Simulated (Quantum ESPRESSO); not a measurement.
# Collinear magnetic orders of two Co on Sn sites of SnO2, 3.71 Å apart with Quantum ESPRESSO

A self-consistent run ends on one state, which hangs on the start. Several orders of two Co on Sn sites of SnO2, 3.71 Å apart are started in Quantum ESPRESSO and their energies compared.

Method: PBE; plane waves with GBRV 1.5 PBE potentials, no spin-orbit coupling, in Quantum ESPRESSO 7.5.

## (1) The starting structure

The cell holds 18 atoms: 2 Co, 12 O and 4 Sn. Cell: a = 4.737 Å, b = 4.737 Å, c = 9.558 Å, α = 90.0°, β = 90.0°, γ = 90.0°. It derives from SnO2.

The lattice constants of the host were typed from memory of published values.

## (2) Start 1: ferro ++

The signs are those of the starting moments on the seeded atoms, the atoms that are given a moment.

pw.in

```
&CONTROL
  calculation = 'scf'
  prefix = 'pwscf'
  outdir = './tmp'
  pseudo_dir = './pseudo'
  disk_io = 'nowf'
/
&SYSTEM
  ibrav = 0
  celldm(1) = 8
  nat = 18
  ntyp = 3
  ecutwfc = 40
  ecutrho = 280
  nbnd = 105
  occupations = 'smearing'
  smearing = 'fd'
  degauss = 0.00367493
  nspin = 2
  starting_magnetization(1) = 0.1588
  starting_magnetization(2) = 0
  starting_magnetization(3) = 0
/
&ELECTRONS
  conv_thr = 3.6d-08
  electron_maxstep = 150
  mixing_beta = 0.3
/
ATOMIC_SPECIES
Co     58.9332 co_pbe_v1.2.uspp.F.UPF
O      15.9990 o_pbe_v1.2.uspp.F.UPF
Sn    118.7100 sn_pbe_v1.4.uspp.F.UPF
CELL_PARAMETERS alat
   1.1189540815440    0.0000000000000    0.0000000000000
   0.0000000000000    1.1189540815440    0.0000000000000
   0.0000000000000    0.0000000000000    2.2577502873966
ATOMIC_POSITIONS crystal
Co      0.0000000000    0.0000000000    0.0000000000
Co      0.5000000000    0.5000000000    0.1666666700
O       0.3070000000    0.3070000000    0.0000000000
O       0.6930000000    0.6930000000    0.0000000000
O       0.8070000000    0.1930000000    0.1666666700
O       0.1930000000    0.8070000000    0.1666666700
Sn      0.0000000000    0.0000000000    0.3333333300
Sn      0.5000000000    0.5000000000    0.5000000000
O       0.3070000000    0.3070000000    0.3333333300
O       0.6930000000    0.6930000000    0.3333333300
O       0.8070000000    0.1930000000    0.5000000000
O       0.1930000000    0.8070000000    0.5000000000
Sn      0.0000000000    0.0000000000    0.6666666700
Sn      0.5000000000    0.5000000000    0.8333333300
O       0.3070000000    0.3070000000    0.6666666700
O       0.6930000000    0.6930000000    0.6666666700
O       0.8070000000    0.1930000000    0.8333333300
O       0.1930000000    0.8070000000    0.8333333300
K_POINTS automatic
5 5 3 0 0 0
```

Started as:

```
OMP_NUM_THREADS=1 mpirun -n 4 pw.x -nk 4 -in pw.in > pw.out
```

Output:

```text
Program PWSCF v.7.5 starts

     Message from routine setup:
     using ibrav=0 with symmetry is DISCOURAGED, use correct ibrav instead

     K-points division:     npool     =       4
     Subspace diagonalization in iterative solution of the eigenvalue problem:

     G-vector sticks info
     --------------------
     sticks:   dense  smooth     PW     G-vecs:    dense   smooth      PW
     Sum        1781    1009    293               114485    49409    7507

     Using Slab Decomposition

     bravais-lattice index     =            0
     lattice parameter (alat)  =       8.0000  a.u.
     unit-cell volume          =    1447.3394 (a.u.)^3
     number of atoms/cell      =           18
     number of atomic types    =            3
     number of electrons       =       162.00
     number of Kohn-Sham states=          105
     kinetic-energy cutoff     =      40.0000  Ry
     charge density cutoff     =     280.0000  Ry
     scf convergence threshold =      3.6E-08
     mixing beta               =       0.3000
     number of iterations used =            8  plain     mixing
     Exchange-correlation=  SLA  PW   PBX  PBC
                           (   1   4   3   4   0   0   0)

     celldm(1)=   8.000000  celldm(2)=   0.000000  celldm(3)=   0.000000
     celldm(4)=   0.000000  celldm(5)=   0.000000  celldm(6)=   0.000000

     crystal axes: (cart. coord. in units of alat)
               a(1) = (   1.118954   0.000000   0.000000 )
               a(2) = (   0.000000   1.118954   0.000000 )
               a(3) = (   0.000000   0.000000   2.257750 )

     reciprocal axes: (cart. coord. in units 2 pi/alat)
               b(1) = (  0.893692  0.000000  0.000000 )
               b(2) = (  0.000000  0.893692  0.000000 )
               b(3) = (  0.000000  0.000000  0.442919 )

     PseudoPot. # 1 for Co read from file:
     co_pbe_v1.2.uspp.F.UPF
     Pseudo is Ultrasoft + core correction, Zval = 17.0
     Generated by new atomic code, or converted to UPF format
     Using radial grid of  863 points,  6 beta functions with:
                l(1) =   0
                l(2) =   0
                l(3) =   1
                l(4) =   1
                l(5) =   2
                l(6) =   2
     Q(r) pseudized with  8 coefficients,  rinner =    1.200   1.200   1.200
                                                       1.200   1.200

     PseudoPot. # 2 for O  read from file:
     o_pbe_v1.2.uspp.F.UPF
     Pseudo is Ultrasoft + core correction, Zval =  6.0
     Generated by new atomic code, or converted to UPF format
     Using radial grid of  737 points,  5 beta functions with:
                l(1) =   0
                l(2) =   0
                l(3) =   1
                l(4) =   1
                l(5) =   2
     Q(r) pseudized with  8 coefficients,  rinner =    0.900   0.900   0.900
                                                       0.900   0.900

     PseudoPot. # 3 for Sn read from file:
     sn_pbe_v1.4.uspp.F.UPF
     Pseudo is Ultrasoft + core correction, Zval = 14.0
     Generated by new atomic code, or converted to UPF format
     Using radial grid of  891 points,  6 beta functions with:
                l(1) =   0
                l(2) =   0
                l(3) =   1
                l(4) =   1
                l(5) =   2
                l(6) =   2
     Q(r) pseudized with  8 coefficients,  rinner =    1.350   1.350   1.350
                                                       1.350   1.350

     atomic species   valence    mass     pseudopotential
     Co               17.00    58.93320     Co( 1.00)
     O                 6.00    15.99900     O ( 1.00)
     Sn               14.00   118.71000     Sn( 1.00)

     Starting magnetic structure
     atomic species   magnetization
     Co              0.159
     O               0.000
     Sn              0.000

      8 Sym. Ops. (no inversion) found ( 4 have fractional translation)

   Cartesian axes

     site n.     atom                  positions (alat units)
         1        Co     tau(   1) = (   0.0000000   0.0000000   0.0000000  )
         2        Co     tau(   2) = (   0.5594770   0.5594770   0.3762917  )
         3        O      tau(   3) = (   0.3435189   0.3435189   0.0000000  )
         4        O      tau(   4) = (   0.7754352   0.7754352   0.0000000  )
         5        O      tau(   5) = (   0.9029959   0.2159581   0.3762917  )
         6        O      tau(   6) = (   0.2159581   0.9029959   0.3762917  )
         7        Sn     tau(   7) = (   0.0000000   0.0000000   0.7525834  )
         8        Sn     tau(   8) = (   0.5594770   0.5594770   1.1288751  )
         9        O      tau(   9) = (   0.3435189   0.3435189   0.7525834  )
        10        O      tau(  10) = (   0.7754352   0.7754352   0.7525834  )
        11        O      tau(  11) = (   0.9029959   0.2159581   1.1288751  )
        12        O      tau(  12) = (   0.2159581   0.9029959   1.1288751  )
        13        Sn     tau(  13) = (   0.0000000   0.0000000   1.5051669  )
        14        Sn     tau(  14) = (   0.5594770   0.5594770   1.8814586  )
        15        O      tau(  15) = (   0.3435189   0.3435189   1.5051669  )
        16        O      tau(  16) = (   0.7754352   0.7754352   1.5051669  )
        17        O      tau(  17) = (   0.9029959   0.2159581   1.8814586  )
        18        O      tau(  18) = (   0.2159581   0.9029959   1.8814586  )

     number of k points=    12  Fermi-Dirac smearing, width (Ry)=  0.0037
                       cart. coord. in units 2pi/alat
        k(    1) = (   0.0000000   0.0000000   0.0000000), wk =   0.0133333
        k(    2) = (   0.0000000   0.0000000   0.1476396), wk =   0.0266667
        k(    3) = (   0.0000000   0.1787383   0.0000000), wk =   0.0533333
        k(    4) = (   0.0000000   0.1787383   0.1476396), wk =   0.1066667
        k(    5) = (   0.0000000   0.3574767   0.0000000), wk =   0.0533333
        [... 7 further k-points ...]

     Dense  grid:   114485 G-vectors     FFT dimensions: (  48,  48, 108)

     Smooth grid:    49409 G-vectors     FFT dimensions: (  40,  40,  90)

     Check: negative core charge=   -0.000011
     Generating pointlists ...
     new r_m :   0.1999 (alat units)  1.5993 (a.u.) for type    1
     new r_m :   0.1999 (alat units)  1.5993 (a.u.) for type    2
     new r_m :   0.1999 (alat units)  1.5993 (a.u.) for type    3

     Initial potential from superposition of free atoms

     starting charge     155.9998, renormalised to     162.0000
     Starting wfcs are  110 randomized atomic wfcs

     Self-consistent Calculation

     iteration #  1     ecut=    40.00 Ry     beta= 0.30
     Davidson diagonalization with overlap
     ethr =  1.00E-02,  avg # of iterations =  3.5

     total energy              =   -1599.76003436 Ry
     estimated scf accuracy    <      55.40190379 Ry

     total magnetization       =     3.49 Bohr mag/cell
     absolute magnetization    =     3.89 Bohr mag/cell

     iteration #  2     ecut=    40.00 Ry     beta= 0.30
     Davidson diagonalization with overlap
     ethr =  1.00E-02,  avg # of iterations =  3.0

     total energy              =   -1607.93105518 Ry
     estimated scf accuracy    <     213.46988181 Ry

     total magnetization       =     0.82 Bohr mag/cell
     absolute magnetization    =     0.96 Bohr mag/cell

     iteration #  3     ecut=    40.00 Ry     beta= 0.30
     Davidson diagonalization with overlap
     ethr =  1.00E-02,  avg # of iterations =  4.9

     total energy              =   -1620.06055348 Ry
     estimated scf accuracy    <      35.70446028 Ry

     total magnetization       =     0.48 Bohr mag/cell
     absolute magnetization    =     0.57 Bohr mag/cell

     [... further iterations left out ...]

     iteration # 23     ecut=    40.00 Ry     beta= 0.30
     Davidson diagonalization with overlap
     ethr =  5.95E-10,  avg # of iterations =  2.4

     total energy              =   -1621.36258122 Ry
     estimated scf accuracy    <       0.00000139 Ry

     total magnetization       =     2.63 Bohr mag/cell
     absolute magnetization    =     3.04 Bohr mag/cell

     iteration # 24     ecut=    40.00 Ry     beta= 0.30
     Davidson diagonalization with overlap
     ethr =  5.95E-10,  avg # of iterations =  3.1

     total energy              =   -1621.36259456 Ry
     estimated scf accuracy    <       0.00000140 Ry

     total magnetization       =     2.61 Bohr mag/cell
     absolute magnetization    =     3.00 Bohr mag/cell

     iteration # 25     ecut=    40.00 Ry     beta= 0.30
     Davidson diagonalization with overlap
     ethr =  5.95E-10,  avg # of iterations =  2.0

     total energy              =   -1621.36259592 Ry
     estimated scf accuracy    <       0.00000006 Ry

     total magnetization       =     2.61 Bohr mag/cell
     absolute magnetization    =     3.01 Bohr mag/cell

     iteration # 26     ecut=    40.00 Ry     beta= 0.30
     Davidson diagonalization with overlap
     ethr =  3.78E-11,  avg # of iterations =  3.0

     Magnetic moment per site  (integrated on atomic sphere of radius R)
     atom   1 (R=0.200)  charge= 14.3065  magn=  0.9769
     atom   2 (R=0.200)  charge= 14.3065  magn=  0.9769
     atom   3 (R=0.200)  charge=  5.4697  magn=  0.1220
     atom   4 (R=0.200)  charge=  5.4697  magn=  0.1220
     atom   5 (R=0.200)  charge=  5.4697  magn=  0.1220
     atom   6 (R=0.200)  charge=  5.4697  magn=  0.1220
     atom   7 (R=0.200)  charge=  9.6768  magn= -0.0012
     atom   8 (R=0.200)  charge=  9.6774  magn= -0.0002
     atom   9 (R=0.200)  charge=  5.5893  magn=  0.0161
     atom  10 (R=0.200)  charge=  5.5893  magn=  0.0161
     atom  11 (R=0.200)  charge=  5.6843  magn= -0.0052
     atom  12 (R=0.200)  charge=  5.6843  magn= -0.0052
     atom  13 (R=0.200)  charge=  9.6774  magn= -0.0002
     atom  14 (R=0.200)  charge=  9.6768  magn= -0.0012
     atom  15 (R=0.200)  charge=  5.6843  magn= -0.0052
     atom  16 (R=0.200)  charge=  5.6843  magn= -0.0052
     atom  17 (R=0.200)  charge=  5.5893  magn=  0.0161
     atom  18 (R=0.200)  charge=  5.5893  magn=  0.0161

     End of self-consistent calculation

     [... lines left out ...]
     the Fermi energy is     8.4406 ev

!    total energy              =   -1621.36259605 Ry
     estimated scf accuracy    <          3.6E-09 Ry
     smearing contrib. (-TS)   =      -0.00314984 Ry
     internal energy E=F+TS    =   -1621.35944621 Ry

     The total energy is F=E-TS. E is the sum of the following terms:
     one-electron contribution =    -777.58759389 Ry
     hartree contribution      =     493.78163857 Ry
     xc contribution           =    -324.99819507 Ry
     ewald contribution        =   -1012.55529581 Ry

     total magnetization       =     2.62 Bohr mag/cell
     absolute magnetization    =     3.02 Bohr mag/cell

     convergence has been achieved in  26 iterations

=------------------------------------------------------------------------------=
   JOB DONE.
=------------------------------------------------------------------------------=
```

It took 4.6 min on 4 MPI ranks of Arm Neoverse V2, shared host; peak memory 1.2 GiB; 18 min of CPU time.

Spin moment in the atom's sphere by atom:

| atom | spin moment in the atom's sphere (μB) |
| --- | --- |
| Co1 | 0.977 |
| Co2 | 0.977 |
| O3 | 0.122 |
| O4 | 0.122 |
| O5 | 0.122 |
| O6 | 0.122 |
| Sn7 | -0.001 |
| Sn8 | 0.000 |
| O9 | 0.016 |
| O10 | 0.016 |
| O11 | -0.005 |
| O12 | -0.005 |
| Sn13 | 0.000 |
| Sn14 | -0.001 |
| O15 | -0.005 |
| O16 | -0.005 |
| O17 | 0.016 |
| O18 | 0.016 |

Numbers from this step:

```yaml
smearing_term_ts: 0.04286 eV
magnetization: 2.617 μB
absolute_magnetization: 3.016 μB
final_state: ferromagnetic
```

Spin density in the ac plane at fractional y = 0.000, with atoms of Co and Sn within 0.2 Å of it.

Ten even steps from '0' (0.0 e/Å³) to '9' (2.6 e/Å³), each cell a mean:
```
42000000000013
00000000000000
00000000000000
00000000000000
00000000000000
00000000000000
00000000000000
00000000000000
00000000000000
00000000000000
00000000000000
00000000000000
00000000000000
00000000000000
00000000000000
00000000000000
00000000000000
00000000000000
00000000000000
00000000000000
00000000000000
00000000000000
00000000000000
94000000000017
```
Columns run along a (4.7 Å), rows up along c (9.6 Å). Atoms in or near the plane, at fractional coordinates: Co at (0.00, 0.00), Sn at (0.00, 0.33), Sn at (0.00, 0.67).

Valence density in the ac plane at fractional y = 0.000, with atoms of Co and Sn within 0.2 Å of it. It is the smooth field of the valence electrons, not physical close to the nuclei.

Values in e/Å³, 24 rows by 14 columns, each cell a mean:
```
24  9  1  0  0  0  0  0  0  0  0  0  3 15
 3  1  0  0  0  0  0  0  0  0  0  0  1  2
 0  0  0  0  0  0  0  0  0  0  0  0  0  0
 0  0  0  0  0  0  0  0  0  0  0  0  0  0
 0  0  0  0  0  0  0  0  0  0  0  0  0  0
 1  1  0  0  0  0  0  0  0  0  0  0  0  1
 6  3  1  0  0  0  0  0  0  0  0  0  1  4
 9  7  2  0  0  0  0  0  0  0  0  1  4  9
 9  6  1  0  0  0  0  0  0  0  0  1  3  8
 3  1  1  0  0  0  0  0  0  0  0  0  1  2
 0  0  0  0  0  0  0  0  0  0  0  0  0  0
 0  0  0  0  0  0  0  0  0  0  0  0  0  0
 0  0  0  0  0  0  0  0  0  0  0  0  0  0
 1  1  0  0  0  0  0  0  0  0  0  0  0  1
 6  3  1  0  0  0  0  0  0  0  0  0  1  4
 9  7  2  0  0  0  0  0  0  0  0  1  4  9
 9  6  1  0  0  0  0  0  0  0  0  1  3  8
 3  1  1  0  0  0  0  0  0  0  0  0  1  2
 0  0  0  0  0  0  0  0  0  0  0  0  0  0
 0  0  0  0  0  0  0  0  0  0  0  0  0  0
 0  0  0  0  0  0  0  0  0  0  0  0  0  0
 1  0  0  0  0  0  0  0  0  0  0  0  0  1
 9  3  1  0  0  0  0  0  0  0  0  0  1  5
38 14  2  0  0  0  0  0  0  0  0  0  4 23
```
Columns run along a (4.7 Å), rows up along c (9.6 Å). Atoms in or near the plane, at fractional coordinates: Co at (0.00, 0.00), Sn at (0.00, 0.33), Sn at (0.00, 0.67).

(Part 1 of 2 ends here.)

[Logs and program files are shortened in this print: banners, set-up blocks, solver, clock and traceback lines can be left out without a mark of their own.]

[Logs are printed without paths, hosts, clocks, repeated set-up lines and the standing remarks that a program may print on its own settings, such as how far it seeks lower states.]

[Hosts, paths, dates, database ids (printed as entryN), source tags and the programs' standing remarks are cut or masked in the printed files.]

[Where a cell is said to come from a database of computed structures, the database is the Materials Project.]
